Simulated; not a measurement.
**Lattice and modes of Ga(1−x)Al(x)N (wurtzite start)**

Aim: how do volume, mixing energy and zone-centre response change with x in Ga(1−x)Al(x)N (wurtzite start)?

Main program and level: unnamed code; DFT LDA, scalar-relativistic, plane waves, PAW; PAW set soft_1.

This is a report of a sequence of runs, with most program output left out.

**1. Starting point**

Symmetry: P6_3mc, No. 186, hexagonal system. Conventional cell: a = 3.190 Å, b = 3.190 Å, c = 5.190 Å, α = 90.00°, β = 90.00°, γ = 120.00°. Nearest to N lie 4 Ga at 1.95 to 1.96 Å. Nearest to Ga lie 4 N at 1.95 to 1.96 Å. Farther neighbours and most contacts between anions are not listed.

As a file:

```xyz
8
Lattice="3.1900 0.0000 0.0000 0.0000 5.5252 0.0000 0.0000 0.0000 5.1900" Properties=species:S:1:pos:R:3 pbc="T T T"
N     0.0000    1.8417    1.9618
N     1.5950    4.6044    1.9618
N     1.5950    0.9209    4.5568
N     3.1900    3.6835    4.5568
Ga    0.0000    1.8417    0.0000
Ga    1.5950    4.6044    0.0000
Ga    1.5950    0.9209    2.5950
Ga    3.1900    3.6835    2.5950
```

**2. First relaxation: x = 0**

The cell for x = 0 and its atoms are relaxed from a typed start.

The input, input.yaml:

```yaml
crystal:
  lattice:
    - [3.19, 0.0, 0.0]
    - [0.0, 5.52524, 0.0]
    - [0.0, 0.0, 5.19]
  atoms:
    - { symbol: "N", position: [0.0, 0.333333, 0.378] }
    - { symbol: "N", position: [0.5, 0.833333, 0.378] }
    - { symbol: "N", position: [0.5, 0.166667, 0.878] }
    - { symbol: "N", position: [1.0, 0.666667, 0.878] }
    - { symbol: Ga, position: [0.0, 0.333333, 0.0] }
    - { symbol: Ga, position: [0.5, 0.833333, 0.0] }
    - { symbol: Ga, position: [0.5, 0.166667, 0.5] }
    - { symbol: Ga, position: [1.0, 0.666667, 0.5] }
kpoints:
  mp_grid: { grid: [8, 5, 5] }
hamiltonian:
  xc: lda
  pseudopotentials: { kind: paw, paw: { folder: soft_1 }, xc_functional: pbe }
scf:
  occupations: { method: gaussian, width: 0.02 }
output:
  forces: true
  stress: true
  eigenvalues: true
relax:
  adjacent_minimum: "off"
  f_tol: 0.004
  max_steps: 80
  cell: { stress_tol: 0.04 }
```

Started as:

```console
dft run input.yaml --threads 4 --pin off --max-ram 16384MiB --backend cpu --events-out ev --progress --plain --runs-dir out
```

It took 37 s on 4 threads of Arm Neoverse V1, shared host; peak memory 0.46 GiB; 2.4 min of CPU time.

Step by step:

| step | energy less that of the first step (eV) | largest force component (eV/Å) | pressure (GPa) | volume (Å³) |
| --- | --- | --- | --- | --- |
| 1 | 0.0000 | 0.0667 | -6.42 | 91.48 |
| 2 | -0.0582 | 0.0484 | -2.58 | 89.60 |
| 3 | -0.0708 | 0.0170 | 0.17 | 88.37 |
| 4 | -0.0707 | 0.0105 | 0.01 | 88.44 |
| 5 | -0.0708 | 0.0000 | 0.00 | 88.44 |
| 6* | -0.0646 | 0.0000 | -0.10 | 88.44 |
| 7 | -0.0647 | 0.0000 | 0.00 | 88.40 |
| 8* | -0.0646 | 0.0000 | 0.00 | 88.40 |

Relaxation steps marked * repeat the geometry before them on a plane-wave basis chosen anew for their cell, so energy and pressure can jump there.

Forces are held to the 8 operations that the run works with; a distortion that breaks them can't arise in this run.

| cell as run | before | after | change |
| --- | --- | --- | --- |
| a (Å) | 3.190 | 3.152 | -1.2 % |
| b (Å) | 5.525 | 5.459 | -1.2 % |
| c (Å) | 5.190 | 5.138 | -1.0 % |
| volume (Å³/atom) | 11.43 | 11.05 | -3.4 % |

The relaxed structure:

```xyz
8
Lattice="3.1517 0.0000 0.0000 0.0000 5.4588 0.0000 0.0000 0.0000 5.1383" Properties=species:S:1:pos:R:3 pbc="T T T"
N     0.0000    1.8196    1.9382
N     1.5758    4.5490    1.9382
N     1.5758    0.9098    4.5073
N     3.1517    3.6392    4.5073
Ga    0.0000    1.8196    0.0041
Ga    1.5758    4.5490    0.0041
Ga    1.5758    0.9098    2.5732
Ga    3.1517    3.6392    2.5732
```

Numbers from this step:

```yaml
pressure: -0.001535 GPa
gap_on_the_k_mesh: 2.134 eV
volume_per_atom: 11.05 Å³
```

The relaxation ends at 11.05 Å³/atom.

**3. Relaxation of a member: x = 0**

The relaxation for x = 0 is finished with tight tolerances.

input.yaml, the sections that differ from step 2:

```yaml
crystal:
  lattice:
    - [3.1516610174, 0.0, 0.0]
    - [0.0, 5.4587532182, 0.0]
    - [0.0, 0.0, 5.1382621582]
  atoms:
    - { symbol: "N", position: [0.0, 0.3333313238, 0.3771995881] }
    - { symbol: "N", position: [0.5, 0.8333313238, 0.3771995881] }
    - { symbol: "N", position: [0.5, 0.1666686762, 0.8771995881] }
    - { symbol: "N", position: [1.0, 0.6666686762, 0.8771995881] }
    - { symbol: Ga, position: [0.0, 0.3333332608, 0.0008004119] }
    - { symbol: Ga, position: [0.5, 0.8333332608, 0.0008004119] }
    - { symbol: Ga, position: [0.5, 0.1666667392, 0.5008004119] }
    - { symbol: Ga, position: [1.0, 0.6666667392, 0.5008004119] }
scf:
  occupations: { method: fixed }
relax:
  adjacent_minimum: "off"
  f_tol: 0.001
  max_steps: 60
  cell: { stress_tol: 0.01 }
# kpoints, hamiltonian, output: as in step 2
```

Elapsed: 11 s, on 4 threads; peak memory 0.44 GiB; 43 s of CPU time.

Little changed from the start: no atom moved by 0.005 Å and no cell edge by 0.1 %.

The largest force component left is 0.0098 meV/Å.

**4. Modes of this member: x = 0**

The zone-centre modes follow for x = 0, with the response to a field. This cell is a multiple of the primitive cell of the parent lattice, whose zone-edge modes fold onto its centre.

input.yaml, as its differences from that of step 3:

```diff
@@ -22,9 +22,6 @@
 output:
-  forces: true
-  stress: true
   eigenvalues: true
-relax:
-  adjacent_minimum: "off"
-  f_tol: 0.001
-  max_steps: 60
-  cell: { stress_tol: 0.01 }
+phonons:
+  method: dfpt
+  dielectric: true
+  rigid_motions: translations
```

Elapsed: 3.1 min, on 4 threads; peak memory 1.9 GiB.

Numbers from this step:

| Property | Result |
| --- | --- |
| sum-rule residual before enforcement | 1.78e-4 eV/Å² |
| miss of the charge sum rule | 0.01096 e |
| estimated error of the dielectric tensor | 0.02078 |
| estimated error of the Born charges | 0.01634 e |
| mean high-frequency dielectric constant | 5.677 |
| largest Born charge (third of the trace) | -2.631 e |
| mean static dielectric constant | 10.01 |
| top of the zone-centre spectrum with the field | 735.6 cm⁻¹ |
| highest mode at the zone centre of this cell (no LO-TO term) | 698.6 cm⁻¹ |
| lowest mode at the zone centre of this cell, translations apart | 136.8 cm⁻¹ |

Without the LO-TO term. Patterns of degenerate modes are one choice out of their space. Modes at Γ, with each element's share of the kinetic energy:

| mode | frequency (cm⁻¹) | N % | Ga % |
| --- | --- | --- | --- |
| 1 | 0.0 | 17 | 83 |
| 2 | 0.0 | 17 | 83 |
| 3 | 0.0 | 17 | 83 |
| 4 | 136.8 | 12 | 88 |
| 5 | 139.9 | 12 | 88 |
| 6 | 139.9 | 12 | 88 |
| 7 | 184.3 | 7 | 93 |
| 8 | 194.8 | 7 | 93 |
| 9 | 237.3 | 4 | 96 |
| 10 | 306.7 | 4 | 96 |
| 11 | 317.9 | 1 | 99 |
| 12 | 335.9 | 0 | 100 |
| 13 | 538.4 | 83 | 17 |
| 14 | 560.4 | 83 | 17 |
| 15 | 560.4 | 83 | 17 |
| 16 | 569.5 | 88 | 12 |
| 17 | 569.5 | 88 | 12 |
| 18 | 580.2 | 88 | 12 |
| 19 | 592.9 | 92 | 8 |
| 20 | 612.6 | 93 | 7 |
| 21 | 645.8 | 97 | 3 |
| 22 | 679.1 | 97 | 3 |
| 23 | 698.1 | 100 | 0 |
| 24 | 698.6 | 98 | 2 |

Displacements in mode 4 (136.8 cm⁻¹), the largest set to 1:
```
N1   0.83  0.00  0.00
N2  -0.83  0.00  0.00
N3   0.83  0.00  0.00
N4  -0.83  0.00  0.00
Ga5  1.00  0.00  0.00
Ga6 -1.00  0.00  0.00
Ga7  1.00  0.00  0.00
Ga8 -1.00  0.00  0.00
```

Displacements in mode 23 (698.1 cm⁻¹), the largest set to 1:
```
N1   0.00  0.00  1.00
N2   0.00  0.00  1.00
N3   0.00  0.00 -1.00
N4   0.00  0.00 -1.00
Ga5  0.00  0.00 -0.02
Ga6  0.00  0.00 -0.02
Ga7  0.00  0.00  0.02
Ga8  0.00  0.00  0.02
```

Levels of the cell without the LO-TO term. Infrared lines, with heights relative to the strongest:

| position (cm⁻¹) | lines merged | relative intensity |
| --- | --- | --- |
| 137 | 1 | 0.0 |
| 140 | 2 | 0.0 |
| 184 | 1 | 0.0 |
| 195 | 1 | 0.0 |
| 237 | 1 | 0.0 |
| 307 | 1 | 0.0 |
| 318 | 1 | 0.0 |
| 336 | 1 | 0.0 |
| 538 | 1 | 55 |
| 560 | 2 | 100 |
| 570 | 2 | 0.0 |
| 580 | 1 | 0.0 |
| 593 | 1 | 0.0 |
| 613 | 1 | 0.0 |
| 646 | 1 | 0.0 |
| 679 | 1 | 0.0 |
| 698 | 1 | 0.0 |
| 699 | 1 | 0.0 |

Without the field, and with the three translations set apart, the lowest mode of the cell is real, 137 cm⁻¹, and the highest lies at 698.6 cm⁻¹.

The log warns of the k mesh: “the force constants stand on the 8×5×5 k-mesh, whose period is 10.82 times the interband length at k = (0.0000, 0.0000, 0.0000), direct gap 2.134 eV, under 14: take them and everything formed from them as unconverged”. So the frequencies of this run count as unconverged too.

**5. First relaxation: x = 1**

The cell for x = 1 and its atoms are relaxed from a typed start.

System of this step: AlN. Symmetry: P6_3mc, No. 186, hexagonal system. The conventional cell has a = 3.110 Å, b = 3.110 Å, c = 4.980 Å, α = 90.00°, β = 90.00°, γ = 120.00°. Nearest to N lie 4 Al at 1.88 to 1.90 Å. Nearest to Al lie 4 N at 1.88 to 1.90 Å. Farther neighbours and most contacts between anions are not listed.

The input, input.yaml:

```yaml
crystal:
  lattice:
    - [3.11, 0.0, 0.0]
    - [0.0, 5.38668, 0.0]
    - [0.0, 0.0, 4.98]
  atoms:
    - { symbol: "N", position: [0.0, 0.333333, 0.378] }
    - { symbol: "N", position: [0.5, 0.833333, 0.378] }
    - { symbol: "N", position: [0.5, 0.166667, 0.878] }
    - { symbol: "N", position: [1.0, 0.666667, 0.878] }
    - { symbol: Al, position: [0.0, 0.333333, 0.0] }
    - { symbol: Al, position: [0.5, 0.833333, 0.0] }
    - { symbol: Al, position: [0.5, 0.166667, 0.5] }
    - { symbol: Al, position: [1.0, 0.666667, 0.5] }
kpoints:
  mp_grid: { grid: [8, 5, 5] }
hamiltonian:
  xc: lda
  pseudopotentials: { kind: paw, paw: { folder: soft_1 }, xc_functional: pbe }
scf:
  occupations: { method: gaussian, width: 0.02 }
output:
  forces: true
  stress: true
  eigenvalues: true
relax:
  adjacent_minimum: "off"
  f_tol: 0.004
  max_steps: 80
  cell: { stress_tol: 0.04 }
```

The job ended after 18 s (4 threads; peak memory 0.39 GiB).

The steps of the relaxation:

| step | energy less that of the first step (eV) | largest force component (eV/Å) | pressure (GPa) | volume (Å³) |
| --- | --- | --- | --- | --- |
| 1 | 0.0000 | 0.2421 | -4.20 | 83.43 |
| 2 | -0.0236 | 0.1829 | -2.09 | 82.55 |
| 3 | -0.0360 | 0.0446 | 0.26 | 81.62 |
| 4 | -0.0362 | 0.0072 | -0.04 | 81.72 |
| 5 | -0.0363 | 0.0003 | 0.00 | 81.71 |
| 6* | -0.0327 | 0.0003 | -0.09 | 81.71 |
| 7 | -0.0328 | 0.0000 | 0.00 | 81.68 |
| 8* | -0.0327 | 0.0000 | 0.00 | 81.68 |

Relaxation steps marked * repeat the geometry before them on a plane-wave basis chosen anew for their cell, so energy and pressure can jump there.

The run keeps the 8 symmetry operations that it works with, so distortions that break them were not tested.

| cell as run | before | after | change |
| --- | --- | --- | --- |
| a (Å) | 3.110 | 3.089 | -0.7 % |
| b (Å) | 5.387 | 5.350 | -0.7 % |
| c (Å) | 4.980 | 4.943 | -0.7 % |
| volume (Å³/atom) | 10.43 | 10.21 | -2.1 % |

The relaxed structure:

```xyz
8
Lattice="3.0886 0.0000 0.0000 0.0000 5.3496 0.0000 0.0000 0.0000 4.9431" Properties=species:S:1:pos:R:3 pbc="T T T"
N     0.0000    1.7832    1.8783
N     1.5443    4.4580    1.8783
N     1.5443    0.8916    4.3499
N     3.0886    3.5664    4.3499
Al    0.0000    1.7832   -0.0098
Al    1.5443    4.4580   -0.0098
Al    1.5443    0.8916    2.4617
Al    3.0886    3.5664    2.4617
```

The relaxation ends at 10.21 Å³/atom.

The cell shrank by 2.1 % in volume. First to last step the energy falls by 0.033 eV, across changes of basis; the largest move, 0.010 Å, is that of N3 and 7 other atoms alike.

**6. A member of the series: x = 1**

The relaxation for x = 1 is finished with tight tolerances.

input.yaml, the sections that differ from step 5:

```yaml
crystal:
  lattice:
    - [3.0886275229, 0.0, 0.0]
    - [0.0, 5.349640694, 0.0]
    - [0.0, 0.0, 4.9431470496]
  atoms:
    - { symbol: "N", position: [0.0, 0.3333319251, 0.3799905054] }
    - { symbol: "N", position: [0.5, 0.8333319251, 0.3799905054] }
    - { symbol: "N", position: [0.5, 0.1666680749, 0.8799905054] }
    - { symbol: "N", position: [1.0, 0.6666680749, 0.8799905054] }
    - { symbol: Al, position: [0.0, 0.3333340189, -0.0019905054] }
    - { symbol: Al, position: [0.5, 0.8333340189, -0.0019905054] }
    - { symbol: Al, position: [0.5, 0.1666659811, 0.4980094946] }
    - { symbol: Al, position: [1.0, 0.6666659811, 0.4980094946] }
scf:
  occupations: { method: fixed }
relax:
  adjacent_minimum: "off"
  f_tol: 0.001
  max_steps: 60
  cell: { stress_tol: 0.01 }
# kpoints, hamiltonian, output: as in step 5
```

The job ended after 4.8 s (4 threads; peak memory 0.36 GiB).

Little changed from the start: no atom moved by 0.005 Å and no cell edge by 0.1 %.

The largest force component left is 0.043 meV/Å.

**7. Modes of this member: x = 1**

The zone-centre modes follow for x = 1, with the response to a field. This cell is a multiple of the primitive cell of the parent lattice, whose zone-edge modes fold onto its centre.

input.yaml, as its differences from that of step 6:

```diff
@@ -22,9 +22,6 @@
 output:
-  forces: true
-  stress: true
   eigenvalues: true
-relax:
-  adjacent_minimum: "off"
-  f_tol: 0.001
-  max_steps: 60
-  cell: { stress_tol: 0.01 }
+phonons:
+  method: dfpt
+  dielectric: true
+  rigid_motions: translations
```

The job ended after 56 s (4 threads; peak memory 1.1 GiB; 3.5 min of CPU time).

Without the LO-TO term. Patterns of degenerate modes are one choice out of their space. The modes at Γ (shares of kinetic energy by element, %):

| mode | frequency (cm⁻¹) | N % | Al % |
| --- | --- | --- | --- |
| 1 | 0.0 | 34 | 66 |
| 2 | 0.0 | 34 | 66 |
| 3 | 0.0 | 34 | 66 |
| 4 | 224.3 | 30 | 70 |
| 5 | 239.5 | 29 | 71 |
| 6 | 239.5 | 29 | 71 |
| 7 | 306.1 | 20 | 80 |
| 8 | 342.5 | 20 | 80 |
| 9 | 406.0 | 10 | 90 |
| 10 | 504.0 | 25 | 75 |
| 11 | 525.6 | 13 | 87 |
| 12 | 553.6 | 0 | 100 |
| 13 | 620.9 | 66 | 34 |
| 14 | 645.3 | 70 | 30 |
| 15 | 667.5 | 70 | 30 |
| 16 | 667.5 | 71 | 29 |
| 17 | 667.5 | 71 | 29 |
| 18 | 678.9 | 66 | 34 |
| 19 | 678.9 | 66 | 34 |
| 20 | 681.6 | 85 | 15 |
| 21 | 682.9 | 80 | 20 |
| 22 | 729.8 | 100 | 0 |
| 23 | 736.2 | 85 | 15 |
| 24 | 755.0 | 93 | 7 |

Displacements in mode 4 (224.3 cm⁻¹), the largest set to 1:
```
N1   0.91  0.00  0.00
N2  -0.91  0.00  0.00
N3   0.91  0.00  0.00
N4  -0.91  0.00  0.00
Al5  1.00  0.00  0.00
Al6 -1.00  0.00  0.00
Al7  1.00  0.00  0.00
Al8 -1.00  0.00  0.00
```

Displacements in mode 11 (525.6 cm⁻¹), the largest set to 1:
```
N1   0.00  0.36 -0.42
N2   0.00 -0.36  0.42
N3   0.00  0.36  0.42
N4   0.00 -0.36 -0.42
Al5  0.00  1.00  0.30
Al6  0.00 -1.00 -0.30
Al7  0.00  1.00 -0.30
Al8  0.00 -1.00  0.30
```

Levels of the cell without the LO-TO term. Infrared lines, with heights relative to the strongest:

| position (cm⁻¹) | lines merged | relative intensity |
| --- | --- | --- |
| 224 | 1 | 0.0 |
| 240 | 2 | 0.0 |
| 306 | 1 | 0.0 |
| 342 | 1 | 0.0 |
| 406 | 1 | 0.0 |
| 504 | 1 | 0.0 |
| 526 | 1 | 0.0 |
| 554 | 1 | 0.0 |
| 621 | 1 | 57 |
| 645 | 1 | 0.0 |
| 668 | 3 | 0.0 |
| 679 | 2 | 100 |
| 682 | 1 | 0.0 |
| 683 | 1 | 0.0 |
| 730 | 1 | 0.0 |
| 736 | 1 | 0.0 |
| 755 | 1 | 0.0 |

Without the field, and with the three translations set apart, the lowest mode of the cell is real, 224 cm⁻¹, and the highest lies at 755.0 cm⁻¹.

**8. First relaxation: x = 0.5**

The cell for x = 0.5 and its atoms are relaxed from a typed start.

System of this step: AlGaN2. It takes space group P3m1 (No. 156, trigonal). The conventional cell has a = 3.150 Å, b = 3.150 Å, c = 5.085 Å, α = 90.00°, β = 90.00°, γ = 120.00°. Nearest to N lie 3 Ga at 1.92 Å and 1 Al at 1.92 Å. N has 3 Al at 1.92 Å and 1 Ga at 1.92 Å nearest. Nearest to Al lie 4 N at 1.92 Å. Ga has 4 N at 1.92 Å nearest. Farther neighbours and most contacts between anions are not listed.

The input, input.yaml:

```yaml
crystal:
  lattice:
    - [3.15, 0.0, 0.0]
    - [0.0, 5.45596, 0.0]
    - [0.0, 0.0, 5.085]
  atoms:
    - { symbol: "N", position: [0.0, 0.333333, 0.378] }
    - { symbol: "N", position: [0.5, 0.833333, 0.378] }
    - { symbol: "N", position: [0.5, 0.166667, 0.878] }
    - { symbol: "N", position: [1.0, 0.666667, 0.878] }
    - { symbol: Al, position: [0.0, 0.333333, 0.0] }
    - { symbol: Al, position: [0.5, 0.833333, 0.0] }
    - { symbol: Ga, position: [0.5, 0.166667, 0.5] }
    - { symbol: Ga, position: [1.0, 0.666667, 0.5] }
kpoints:
  mp_grid: { grid: [8, 5, 5] }
hamiltonian:
  xc: lda
  pseudopotentials: { kind: paw, paw: { folder: soft_1 }, xc_functional: pbe }
scf:
  occupations: { method: gaussian, width: 0.02 }
output:
  forces: true
  stress: true
  eigenvalues: true
relax:
  adjacent_minimum: "off"
  f_tol: 0.004
  max_steps: 80
  cell: { stress_tol: 0.04 }
```

It took 43 s on 4 threads; peak memory 0.48 GiB.

Relaxation path:

| step | energy less that of the first step (eV) | largest force component (eV/Å) | pressure (GPa) | volume (Å³) |
| --- | --- | --- | --- | --- |
| 1 | 0.0000 | 0.9372 | -4.89 | 87.39 |
| 2 | -0.0841 | 0.3965 | -2.38 | 86.19 |
| 3 | -0.1047 | 0.0539 | 0.09 | 85.14 |
| 4 | -0.1048 | 0.0244 | 0.00 | 85.17 |
| 5 | -0.1049 | 0.0044 | -0.01 | 85.18 |
| 6 | -0.1049 | 0.0003 | 0.00 | 85.18 |
| 7* | -0.1003 | 0.0005 | -0.09 | 85.18 |
| 8 | -0.1004 | 0.0010 | 0.01 | 85.14 |
| 9* | -0.1004 | 0.0011 | 0.01 | 85.14 |

Relaxation steps marked * repeat the geometry before them on a plane-wave basis chosen anew for their cell, so energy and pressure can jump there.

The run keeps the 4 symmetry operations that it works with, so distortions that break them were not tested.

| cell as run | before | after | change |
| --- | --- | --- | --- |
| a (Å) | 3.150 | 3.119 | -1.0 % |
| b (Å) | 5.456 | 5.402 | -1.0 % |
| c (Å) | 5.085 | 5.053 | -0.6 % |
| volume (Å³/atom) | 10.92 | 10.64 | -2.6 % |

The atoms that moved most (Å, as changes of fractional coordinates times the final cell):

| atom | dx | dy | dz | length |
| --- | --- | --- | --- | --- |
| N3 | 0.000 | 0.000 | 0.036 | 0.036 |
| N4 | 0.000 | 0.000 | 0.036 | 0.036 |
| N1 | 0.000 | 0.000 | -0.034 | 0.034 |
| N2 | 0.000 | 0.000 | -0.034 | 0.034 |
| Al5 | 0.000 | 0.000 | -0.007 | 0.007 |
| Al6 | 0.000 | 0.000 | -0.007 | 0.007 |

Final coordinates:

```
N Al Ga
1.0
     3.11903    0.00000    0.00000
     0.00000    5.40220    0.00000
     0.00000    0.00000    5.05265
N Al Ga
4 2 2
Direct
  0.00000 0.33333 0.37127
  0.50000 0.83333 0.37127
  0.50000 0.16667 0.88521
  0.00000 0.66667 0.88521
  0.00000 0.33333 0.99861
  0.50000 0.83333 0.99861
  0.50000 0.16667 0.50091
  0.00000 0.66667 0.50091
```

The relaxation ends at 10.64 Å³/atom.

The cell shrank by 2.6 % in volume. From the first step to the last the energy fell by 0.100 eV, across changes of basis, and the largest move was 0.036 Å (N3 and 1 other atom alike).

(Continued in part 2 of 2.)

[Logs are printed without paths, hosts, clocks, repeated set-up lines and the standing remarks that a program may print on its own settings, such as how far it seeks lower states.]

[Hosts, paths, dates, database ids (printed as entryN), source tags and the programs' standing remarks are cut or masked in the printed files.]
